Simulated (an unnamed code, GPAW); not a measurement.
# A 6-layer slab of Sr(110): converging a work function, part 2 of 3

Wanted: a convergence study on the slab a 6-layer slab of Sr(110).

GPAW 26.7.0 and the unnamed code; unnamed-code plane waves; slab in vacuum with a dipole correction, relaxation (the session's first sound run).

So far, upper work function (eV): step 2 (relaxing the atoms) 2.60.

## 3. Plane waves, PBE

The work function is the vacuum plateau of the electrostatic potential less the Fermi level; a dipole layer lets the two faces have plateaus of their own.

This step: GPAW, PAW setups; slab in vacuum (GPAW 26.7.0).

File run.py:

```python
import json
import numpy as np
from ase import Atoms
from gpaw import GPAW, PW

slab = Atoms(
    ['Sr', 'Sr', 'Sr', 'Sr', 'Sr', 'Sr'],
    positions=[
        [3.04000, 2.14960, 7.00000],
        [0.00000, 0.00000, 9.14960],
        [3.04000, 2.14960, 11.29921],
        [0.00000, -0.00000, 13.45391],
        [3.04000, 2.14960, 15.54069],
        [0.00000, -0.00000, 17.63227]],
    cell=[[6.08, 0.0, 0.0], [0.0, 4.29921, 0.0], [0.0, 0.0, 24.74802]],
    pbc=[True, True, False])

slab.calc = GPAW(mode=PW(400), xc='PBE', kpts={'size': (5, 7, 1), 'gamma': True},
                 occupations={'name': 'fermi-dirac', 'width': 0.1}, nbands='140%',
                 convergence={'density': 1e-05}, maxiter=200,
                 poissonsolver={'dipolelayer': 'xy'},
                 symmetry={'tolerance': 1e-3}, txt='slab.txt')
result = {}
energy = slab.get_potential_energy()
fermi = slab.calc.get_fermi_level()
v = slab.calc.get_electrostatic_potential().mean((0, 1)) - fermi
n = slab.calc.get_pseudo_density().mean((0, 1))
L = slab.cell[2, 2]
z = np.arange(len(v)) * L / len(v)
low, high = slab.positions[:, 2].min(), slab.positions[:, 2].max()
below, above = np.interp([low - 4.8, high + 4.8], z, v)
slopes = [np.interp(x, z, np.gradient(v, z)) for x in (low - 4.8, high + 4.8)]
eps = np.array([[slab.calc.get_eigenvalues(k, s) for k in range(len(slab.calc.get_ibz_k_points()))]
                for s in range(slab.calc.get_number_of_spins())]) - fermi
top, bottom = eps[eps < 0].max(), eps[eps > 0].min()
dipole = slab.get_dipole_moment()[2]
print(f'energy {energy:.4f} eV, Fermi level {fermi:.4f} eV, dipole {dipole:.5f} e A')
print(f'potential 4.8 A off the faces, from the Fermi level: lower {below:.4f} eV, upper {above:.4f} eV')
print(f'slope of the potential there: lower {slopes[0]:.5f}, upper {slopes[1]:.5f} eV/A')
print(f'nearest levels on the mesh: {top:.4f} and {bottom:.4f} eV')
print('magnetic moment', round(slab.get_magnetic_moment(), 3))
result.update(energy=energy, fermi=fermi, dipole=dipole, below=below, above=above, slopes=slopes, edges=[top, bottom],
              z=z.tolist(), v=v.tolist(), n=n.tolist(), positions=slab.positions.tolist(),
              forces=slab.get_forces(apply_constraint=False).tolist(), moments=slab.get_magnetic_moments().tolist())
json.dump(result, open('result.json', 'w'))
```

Run with:

```
OMP_NUM_THREADS=1 OPENBLAS_NUM_THREADS=1 python run.py
```

Output:

```text
energy -8.6909 eV, Fermi level 0.6337 eV, dipole -0.00046 e A
potential 4.8 A off the faces, from the Fermi level: lower 2.5952 eV, upper 2.5983 eV
slope of the potential there: lower -0.00693, upper 0.00694 eV/A
nearest levels on the mesh: -0.0579 and 0.0037 eV
magnetic moment 0.0
```

Numbers from this step:

```yaml
dipole_along_the_normal: -4.62e-4 e·Å
levels_nearest_the_fermi_level_on_the_mesh: -0.05790, 0.003661 eV from the Fermi level
```

The electrostatic potential energy of an electron (without an applied field's), less the Fermi level, planar mean oscillates, so the rows of the table below give means over windows of 2.11 Å about each position, cut where the curve ends. Its maxima inside the range that stand out by 2 % of the span (Å: eV): 8.1: -0.963, 10.2: -0.821, 12.4: -0.810, 14.5: -1.04, 16.6: -1.15. Its minima: 7.0: -7.09, 9.2: -6.76, 11.3: -6.81, 13.4: -6.81, 15.6: -6.79, 17.6: -7.11.

Table of electrostatic potential energy of an electron (without an applied field's), less the Fermi level, planar mean by z; means over each step:

| z (Å) | electrostatic potential energy of an electron (without an applied field's), less the Fermi level, planar mean (eV) |
| --- | --- |
| 1.05 | 2.60 |
| 3.17 | 2.56 |
| 5.28 | 1.41 |
| 7.39 | -3.58 |
| 9.50 | -3.42 |
| 11.61 | -3.45 |
| 13.72 | -3.53 |
| 15.83 | -3.56 |
| 17.94 | -3.17 |
| 20.05 | 2.21 |
| 22.16 | 2.59 |
| 24.27 | 2.60 |

The pseudo valence density, planar mean by z:

| z (Å) | pseudo valence density, planar mean (e/Å³) |
| --- | --- |
| 1.5 | 2.0e-5 |
| 2.0 | 4.8e-5 |
| 2.5 | 1.1e-4 |
| 3.0 | 2.8e-4 |
| 3.5 | 6.5e-4 |
| 4.0 | 0.00151 |
| 4.5 | 0.00330 |
| 5.0 | 0.00680 |
| 5.5 | 0.0143 |
| 6.0 | 0.0459 |
| 6.5 | 0.165 |
| 7.0 | 0.301 |
| 7.5 | 0.174 |
| 8.0 | 0.0792 |
| 8.5 | 0.137 |
| 9.0 | 0.287 |
| 9.5 | 0.228 |
| 10.0 | 0.0951 |
| 10.5 | 0.101 |
| 11.0 | 0.243 |
| 11.5 | 0.273 |
| 12.0 | 0.122 |
| 12.5 | 0.0833 |
| 13.0 | 0.192 |
| 13.5 | 0.300 |
| 14.0 | 0.164 |
| 14.5 | 0.0847 |
| 15.0 | 0.167 |
| 15.5 | 0.306 |
| 16.0 | 0.194 |
| 16.5 | 0.0851 |
| 17.0 | 0.139 |
| 17.5 | 0.287 |
| 18.0 | 0.212 |
| 18.5 | 0.0684 |
| 19.0 | 0.0182 |
| 19.5 | 0.00820 |
| 20.0 | 0.00400 |
| 20.5 | 0.00186 |
| 21.0 | 8.1e-4 |
| 21.5 | 3.5e-4 |
| 22.0 | 1.5e-4 |
| 22.5 | 6.0e-5 |
| 23.0 | 2.5e-5 |

Force by atom:

| atom | x (eV/Å) | y (eV/Å) | z (eV/Å) | size |
| --- | --- | --- | --- | --- |
| Sr1 | 0.0000 | 0.0000 | 0.0625 | 0.0625 |
| Sr2 | 0.0000 | 0.0000 | 0.0146 | 0.0146 |
| Sr3 | 0.0000 | 0.0000 | -0.0870 | 0.0870 |
| Sr4 | 0.0000 | 0.0000 | -0.0076 | 0.0076 |
| Sr5 | 0.0000 | 0.0000 | 0.0042 | 0.0042 |
| Sr6 | 0.0000 | 0.0000 | 0.0130 | 0.0130 |

The potential is flat to 0.007 eV/Å where it is read, so the vacuum is wide enough. The geometry is the other program's minimum; here the largest force on a free atom is 0.013 eV/Å.

## 4. Cutoff 200

The cutoff limits how sharply the smooth valence waves can vary, which tells mostly near the atoms.

run.py: that of step 3 with these lines changed.

```diff
@@ -17,3 +17,3 @@
 
-slab.calc = GPAW(mode=PW(400), xc='PBE', kpts={'size': (5, 7, 1), 'gamma': True},
+slab.calc = GPAW(mode=PW(200), xc='PBE', kpts={'size': (5, 7, 1), 'gamma': True},
                  occupations={'name': 'fermi-dirac', 'width': 0.1}, nbands='140%',
```

Output:

```text
energy -7.0567 eV, Fermi level 0.6375 eV, dipole -0.00050 e A
potential 4.8 A off the faces, from the Fermi level: lower 2.5978 eV, upper 2.6008 eV
slope of the potential there: lower -0.00725, upper 0.00720 eV/A
nearest levels on the mesh: -0.0570 and 0.0053 eV
magnetic moment 0.0
```

The run finished. A setting was moved off its sound value on purpose, so it serves as a test and not as the result.

The fault put into the input: a cutoff under that of the base run: the energy of the cell lies 1.6 eV from the base value (ecut = 200).

Side by side:

| quantity | this run | sound run | difference |
| --- | --- | --- | --- |
| upper work function (eV) | 2.6008 | 2.5983 | 0.00253 |
| lower work function (eV) | 2.5978 | 2.5952 | 0.00262 |

## 5. Cutoff 300

The cutoff limits how sharply the smooth valence waves can vary, which tells mostly near the atoms.

run.py: that of step 4 with these lines changed.

```diff
@@ -17,3 +17,3 @@
 
-slab.calc = GPAW(mode=PW(200), xc='PBE', kpts={'size': (5, 7, 1), 'gamma': True},
+slab.calc = GPAW(mode=PW(300), xc='PBE', kpts={'size': (5, 7, 1), 'gamma': True},
                  occupations={'name': 'fermi-dirac', 'width': 0.1}, nbands='140%',
```

Output:

```text
energy -8.5159 eV, Fermi level 0.6337 eV, dipole -0.00041 e A
potential 4.8 A off the faces, from the Fermi level: lower 2.5954 eV, upper 2.5987 eV
slope of the potential there: lower -0.00694, upper 0.00700 eV/A
nearest levels on the mesh: -0.0579 and 0.0034 eV
magnetic moment 0.0
```

The run finished. A setting was moved off its sound value on purpose, so it serves as a test and not as the result.

The fault put into the input: a cutoff under that of the base run: the energy of the cell lies 0.18 eV from the base value (ecut = 300).

The two runs compared:

| quantity | this run | sound run | difference |
| --- | --- | --- | --- |
| upper work function (eV) | 2.5987 | 2.5983 | 3.7e-4 |
| lower work function (eV) | 2.5954 | 2.5952 | 2.2e-4 |

## 6. Cutoff 700: ecut = 700

The cutoff limits how sharply the smooth valence waves can vary, which tells mostly near the atoms.

run.py: that of step 5 with these lines changed.

```diff
@@ -17,3 +17,3 @@
 
-slab.calc = GPAW(mode=PW(300), xc='PBE', kpts={'size': (5, 7, 1), 'gamma': True},
+slab.calc = GPAW(mode=PW(700), xc='PBE', kpts={'size': (5, 7, 1), 'gamma': True},
                  occupations={'name': 'fermi-dirac', 'width': 0.1}, nbands='140%',
```

Output:

```text
energy -8.8041 eV, Fermi level 0.6339 eV, dipole -0.00051 e A
potential 4.8 A off the faces, from the Fermi level: lower 2.5952 eV, upper 2.5987 eV
slope of the potential there: lower -0.00689, upper 0.00689 eV/A
nearest levels on the mesh: -0.0580 and 0.0037 eV
magnetic moment 0.0
```

Numbers from this step:

```yaml
dipole_along_the_normal: -5.07e-4 e·Å
levels_nearest_the_fermi_level_on_the_mesh: -0.05795, 0.003677 eV from the Fermi level
upper_work_function: 2.599 eV
```

The electrostatic potential energy of an electron (without an applied field's), less the Fermi level, planar mean oscillates, so the rows of the table below give means over windows of 2.13 Å about each position, cut where the curve ends. Its maxima inside the range that stand out by 2 % of the span (Å: eV): 8.1: -0.952, 10.2: -0.822, 12.4: -0.811, 14.5: -1.04, 16.6: -1.14. Its minima: 7.0: -7.07, 9.1: -6.77, 11.3: -6.85, 13.5: -6.86, 15.5: -6.81, 17.6: -7.11.

Electrostatic potential energy of an electron (without an applied field's), less the Fermi level, planar mean against z; means over each step:

z (Å), electrostatic potential energy of an electron (without an applied field's), less the Fermi level, planar mean (eV) and a bar from the least value:
```
     1.06       2.60 ##############################
     3.19       2.56 ##############################
     5.32       1.30 ########################
     7.46      -3.57 
     9.58      -3.39 #
    11.71      -3.42 #
    13.84      -3.53 
    15.97      -3.58 
    18.11      -2.84 ####
    20.23       2.31 #############################
    22.36       2.60 ##############################
    24.50       2.60 ##############################
```

The pseudo valence density, planar mean oscillates, so the rows of the table below give means over windows of 2.17 Å about each position, cut where the curve ends. Its maxima inside the range that stand out by 2 % of the span (Å: e/Å³): 7.0: 0.302, 9.1: 0.311, 11.3: 0.310, 13.5: 0.311, 15.5: 0.308, 17.6: 0.304. Its minima: 8.0: 0.0755, 10.2: 0.0746, 12.4: 0.0746, 14.5: 0.0819, 16.6: 0.0823.

The pseudo valence density, planar mean by z; means over each step:

z (Å), pseudo valence density, planar mean (e/Å³) and a bar:
```
     1.08      0.000 
     3.25      0.001 
     5.42      0.033 #####
     7.59      0.175 ############################
     9.77      0.179 #############################
    11.93      0.178 #############################
    14.11      0.184 ##############################
    16.27      0.185 ##############################
    18.45      0.122 ####################
    20.62      0.002 
    22.79      0.000
```

Force by atom:

| atom | x (eV/Å) | y (eV/Å) | z (eV/Å) | size |
| --- | --- | --- | --- | --- |
| Sr1 | 0.0000 | 0.0000 | 0.0620 | 0.0620 |
| Sr2 | 0.0000 | 0.0000 | 0.0148 | 0.0148 |
| Sr3 | 0.0000 | 0.0000 | -0.0864 | 0.0864 |
| Sr4 | 0.0000 | 0.0000 | -0.0070 | 0.0070 |
| Sr5 | 0.0000 | 0.0000 | 0.0046 | 0.0046 |
| Sr6 | 0.0000 | 0.0000 | 0.0137 | 0.0137 |

The upper face's work function is 2.599 eV, against 2.598 eV in the first plane-wave PBE run at this geometry.

## 7. K mesh 2×2

The mesh in the plane samples the bands: a metal's Fermi level needs it dense, and band edges must lie on it.

run.py: that of step 6 with these lines changed.

```diff
@@ -17,3 +17,3 @@
 
-slab.calc = GPAW(mode=PW(700), xc='PBE', kpts={'size': (5, 7, 1), 'gamma': True},
+slab.calc = GPAW(mode=PW(400), xc='PBE', kpts={'size': (2, 2, 1), 'gamma': True},
                  occupations={'name': 'fermi-dirac', 'width': 0.1}, nbands='140%',
```

Output:

```text
energy -8.6465 eV, Fermi level 0.6623 eV, dipole -0.00050 e A
potential 4.8 A off the faces, from the Fermi level: lower 2.5098 eV, upper 2.5131 eV
slope of the potential there: lower -0.00946, upper 0.00954 eV/A
nearest levels on the mesh: -0.1734 and 0.0421 eV
magnetic moment 0.0
```

The run finished with changed settings (kpts = [2, 2]); it serves as a test.

Side by side:

| quantity | this run | sound run | difference |
| --- | --- | --- | --- |
| upper work function (eV) | 2.5131 | 2.5983 | -0.0852 |
| lower work function (eV) | 2.5098 | 2.5952 | -0.0854 |

The two runs differ clearly in the lower work function: 2.51 eV against 2.60 eV.

## 8. K mesh 3×4

The mesh in the plane samples the bands: a metal's Fermi level needs it dense, and band edges must lie on it.

run.py: that of step 7 with these lines changed.

```diff
@@ -17,3 +17,3 @@
 
-slab.calc = GPAW(mode=PW(400), xc='PBE', kpts={'size': (2, 2, 1), 'gamma': True},
+slab.calc = GPAW(mode=PW(400), xc='PBE', kpts={'size': (3, 4, 1), 'gamma': True},
                  occupations={'name': 'fermi-dirac', 'width': 0.1}, nbands='140%',
```

Output:

```text
energy -8.7587 eV, Fermi level 0.6388 eV, dipole -0.00031 e A
potential 4.8 A off the faces, from the Fermi level: lower 2.5960 eV, upper 2.5981 eV
slope of the potential there: lower -0.00684, upper 0.00684 eV/A
nearest levels on the mesh: -0.0623 and 0.0079 eV
magnetic moment 0.0
```

The run finished with changed settings (kpts = [3, 4]); it serves as a test.

The two runs compared:

| quantity | this run | sound run | difference |
| --- | --- | --- | --- |
| upper work function (eV) | 2.5981 | 2.5983 | -2.3e-4 |
| lower work function (eV) | 2.5960 | 2.5952 | 8.4e-4 |

## 9. K mesh 8×10: kpts = [8, 10]

The mesh in the plane samples the bands: a metal's Fermi level needs it dense, and band edges must lie on it.

run.py: that of step 8 with these lines changed.

```diff
@@ -17,3 +17,3 @@
 
-slab.calc = GPAW(mode=PW(400), xc='PBE', kpts={'size': (3, 4, 1), 'gamma': True},
+slab.calc = GPAW(mode=PW(400), xc='PBE', kpts={'size': (8, 10, 1), 'gamma': True},
                  occupations={'name': 'fermi-dirac', 'width': 0.1}, nbands='140%',
```

Output:

```text
energy -8.6779 eV, Fermi level 0.6362 eV, dipole -0.00046 e A
potential 4.8 A off the faces, from the Fermi level: lower 2.5930 eV, upper 2.5961 eV
slope of the potential there: lower -0.00696, upper 0.00697 eV/A
nearest levels on the mesh: -0.0003 and 0.0038 eV
magnetic moment 0.0
```

Numbers from this step:

- dipole along the normal: -4.60e-4 e·Å
- levels nearest the Fermi level on the mesh: -2.52e-4, 0.003763 eV from the Fermi level
- upper work function: 2.596 eV
- lower work function: 2.593 eV

The electrostatic potential energy of an electron (without an applied field's), less the Fermi level, planar mean oscillates, so the rows of the table below give means over windows of 2.11 Å about each position, cut where the curve ends. Its maxima inside the range that stand out by 2 % of the span (Å: eV): 8.1: -0.967, 10.2: -0.823, 12.4: -0.812, 14.5: -1.04, 16.6: -1.16. Its minima: 7.0: -7.09, 9.2: -6.76, 11.3: -6.81, 13.4: -6.81, 15.6: -6.79, 17.6: -7.11.

The electrostatic potential energy of an electron (without an applied field's), less the Fermi level, planar mean by z; means over each step:

z (Å), electrostatic potential energy of an electron (without an applied field's), less the Fermi level, planar mean (eV) and a bar from the least value:
```
     1.05       2.60 ##############################
     3.17       2.56 ##############################
     5.28       1.41 ########################
     7.39      -3.59 
     9.50      -3.42 #
    11.61      -3.45 #
    13.72      -3.53 
    15.83      -3.56 
    17.94      -3.17 ##
    20.05       2.21 ############################
    22.16       2.59 ##############################
    24.27       2.60 ##############################
```

The upper face's work function is 2.596 eV, against 2.598 eV in the first plane-wave PBE run at this geometry.

(Part 2 of 3 ends here.)

[Logs are printed without paths, hosts, clocks, repeated set-up lines and the standing remarks that a program may print on its own settings, such as how far it seeks lower states.]

[Hosts, paths, dates, database ids (printed as entryN), source tags and the programs' standing remarks are cut or masked in the printed files.]
